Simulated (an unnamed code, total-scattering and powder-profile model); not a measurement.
# Ga3Mo: G(r) from the structure

Space group I4/mmm (no. 139), a = 3.7957 Å, c = 8.5619 Å.

| site | atom | x | y | z |
| --- | --- | --- | --- | --- |
| 2a | Mo | 0 | 0 | 0 |
| 4d | Ga | 1/2 | 0 | 1/4 |
| 2b | Ga | 1/2 | 1/2 | 0 |

The structure is made up (other elements in a known structure type) and was relaxed with DFT (PBE) in that symmetry; it need not be stable.

G(r) = 4πr[ρ(r) − ρ₀] is calculated in real space: each pair gives a Gaussian of variance (Ui + Uj)(1 − δ₂/r² + Qbroad²r²) and weight bi bj/⟨b⟩², damped by exp(−(Qdamp r)²/2) and cut at Qmax. Settings: X-ray weights (bi = Z), Uiso Mo 0.0042, Ga 0.0061 Å², Qmax 25 Å⁻¹, Qdamp 0.02 Å⁻¹, Qbroad 0.01 Å⁻¹, δ₂ 2.5 Å², r up to 15.0 Å.

Q: Where are the maxima of G(r), and which pairs make the first ones?

| maximum (Å) | G (Å⁻²) | heaviest pairs near it |
| --- | --- | --- |
| 2.83 | 11.0 | Mo–Ga 2.684 to 2.861 Å, 12 per Mo on average; Ga–Ga 2.684 to 2.861 Å, 8 per Ga on average |
| 3.79 | 1.3 | Ga–Ga 3.796 Å, 4 per Ga on average; Mo–Mo 3.796 Å, 4 per Mo on average |
| 4.27 | -1.8 | Mo–Ga 4.281 Å, 2 per Mo on average; Ga–Ga 4.281 Å, 1.3 per Ga on average |

Weights bi bj/⟨b⟩² an atom pair: Mo–Mo 1.55, Mo–Ga 1.14, Ga–Ga 0.84.

Maxima of clear prominence from the shortest distance on, r in Å (G in Å⁻²): 2.83 (11.0), 3.79 (1.3), 4.27 (-1.8), 4.75 (9.4), 6.04 (4.6), 6.79 (1.1), 7.29 (4.8), 7.68 (3.1), 8.10 (2.5), 8.57 (1.5), 9.43 (6.2), 9.69 (5.3), 10.12 (0.9), 10.49 (6.2), 11.48 (8.9), 12.06 (7.1), 12.84 (2.6), 13.27 (1.2), 14.24 (8.9).

r (Å), G (Å⁻²) and a bar:
```
     0.90      -0.76 ##########
     1.10      -0.86 ##########
     1.20      -1.03 ##########
     1.40      -1.18 ##########
     1.50      -1.23 ##########
     1.70      -1.46 #########
     1.80      -1.39 #########
     2.00      -1.63 #########
     2.20      -1.92 ########
     2.30      -1.72 #########
     2.50      -1.30 #########
     2.60       2.34 ################
     2.80      10.64 ##############################
     3.00       1.47 ##############
     3.10      -2.53 #######
     3.30      -2.83 #######
     3.40      -2.73 #######
     3.60      -2.57 #######
     3.70      -0.11 ###########
     3.90      -0.59 ###########
     4.10      -3.00 #######
     4.20      -1.96 ########
     4.40      -2.49 #######
     4.50      -3.08 ######
     4.70       7.83 #########################
     4.80       8.22 ##########################
     5.00       2.08 ###############
     5.20      -1.48 #########
     5.30      -1.61 #########
     5.50      -2.84 #######
     5.60      -1.56 #########
     5.80       0.19 ############
     6.00       3.98 ###################
     6.10       3.44 ##################
     6.30      -4.42 ####
     6.40      -5.05 ###
     6.60      -2.07 ########
     6.70       0.18 ############
     6.90      -0.56 ###########
     7.10       1.66 ###############
     7.20       4.26 ###################
     7.40       3.41 ##################
     7.50       0.62 #############
     7.70       2.93 #################
     7.90      -3.72 #####
     8.00      -0.46 ###########
     8.20      -0.55 ###########
     8.30      -4.39 ####
     8.50       0.58 #############
     8.60       1.31 ##############
     8.80      -3.22 ######
     9.00      -2.17 ########
     9.10      -2.01 ########
     9.30       1.51 ##############
     9.40       5.95 ######################
     9.60       4.22 ###################
     9.70       5.27 #####################
     9.90      -4.29 ####
    10.10       0.82 #############
    10.20      -0.99 ##########
    10.40       3.27 #################
    10.50       6.12 ######################
    10.70      -2.73 #######
    10.90      -4.83 ###
    11.00      -5.26 ###
    11.20      -6.79 
    11.30      -3.59 ######
    11.50       8.75 ###########################
    11.60       3.94 ##################
    11.80       2.59 ################
```

Measured cost: 15 s on 4 threads of Arm Neoverse V2, shared host (unnamed code, cell relaxation, PBE, Ga3Mo, 4 atoms, k-mesh 10×10×10, cutoff 420 eV).

[Logs are printed without paths, hosts, clocks, repeated set-up lines and the standing remarks that a program may print on its own settings, such as how far it seeks lower states.]

[A formula made up here can match a known compound.]
